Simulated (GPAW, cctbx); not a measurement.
# By hand: from a DFT structure factor to an extinction distance in Ca3PbO

Ca3PbO, Pm-3m (no. 221), a = 4.8781 Å, b = 4.8781 Å, c = 4.8781 Å, α = 90.00°, β = 90.00°, γ = 90.00°.

| atom | mult. | x | y | z |
| --- | --- | --- | --- | --- |
| Pb1 | 1 | 0 | 0 | 0 |
| Ca1 | 3 | 0 | 1/2 | 1/2 |
| O1 | 1 | 1/2 | 1/2 | 1/2 |

The structure was built from the perovskite structure type, with a starting volume within about 10 % of a database entry's, and then relaxed; it need not be the stable form.

A DFT run (GPAW, PBE, 550 eV, 5×5×5 k-points, Fermi–Dirac width 0.1 eV) gives the static X-ray structure factor of 010 as 52.696 e for the conventional cell; superposed free atoms give 52.861 e. **Problem.** Find the Fourier component V of the crystal potential and the two-beam extinction distance at 300 kV in both cases.

## Step 1: Geometry

The cell volume is Ω = 116.08 Å³ and d(010) = 4.8781 Å, so g = 1/d = 0.2050 Å⁻¹.

## Step 2: The nuclei

Electrons feel nuclei as well as electrons, so the nuclear charges are summed with the same phases.

Phase sums Σ exp(2πi h·x), turned so that the total is real and positive: Pb +1.000, Ca -1.000, O -1.000. Then F_Z = 82 × (+1.000) + 20 × (-1.000) + 8 × (-1.000) = 54.00 e. The electron term has the same sign for this reflection.

## Step 3: Mott–Bethe

Poisson's equation, term by term, gives V = (e/4πε₀)(F_Z − F)/(πΩg²), with e/4πε₀ = 14.3996 V Å.

The prefactor is 14.3996 × 4.8781²/(π × 116.08) = 0.93960 V per electron. Free atoms: (54.00 − 52.861) × 0.93960 = 1.070 V. Crystal: (54.00 − 52.696) × 0.93960 = 1.225 V. F changes by -0.31 % and V by +14.5 %: the same 0.16 e is measured against F_Z − F = 1.1 e in place of F = 52.9 e.

## Step 4: Extinction distance

In the two-beam case ξ = 1/(λU) with U = 2γm₀eV/h², that is ξ = 150.41 V Å²/(γλV).

At 300 kV, λ = 0.01969 Å and γ = 1.5871. Free atoms: ξ = 4498 Å. Crystal: ξ = 3929 Å. The thickness fringes go as sin²(πt/ξ), so the two patterns slip by a quarter of a period when t|1/ξ₁ − 1/ξ₀| = 1/4, at t ≈ 776 nm. Thermal motion, absorption and many-beam coupling, left out here, change a real pattern.

## Step 5: Answer

V(010) is 1.23 V against 1.07 V, and ξ is 3929 against 4498 Å. Limits: static atoms, two beams.

What the underlying runs cost (Ca3PbO), on shared hosts:

| program | run | level | atoms | k-mesh | cutoff | hardware | wall time |
| --- | --- | --- | --- | --- | --- | --- | --- |
| GPAW | relaxation | PBE | 5 | 4×4×4 | 900 eV | 4 MPI ranks of Arm Neoverse V2 | 40 s |
| GPAW | SCF and density | PBE | 5 | 5×5×5 | 550 eV | 4 MPI ranks of Arm Neoverse V2 | 8.6 s |
| cctbx | structure factors | – | – | – | – | 1 thread of Arm Neoverse V2 | 0.24 s |

Each time is that of one step. Some steps read the files of earlier runs, which need not all be listed here.
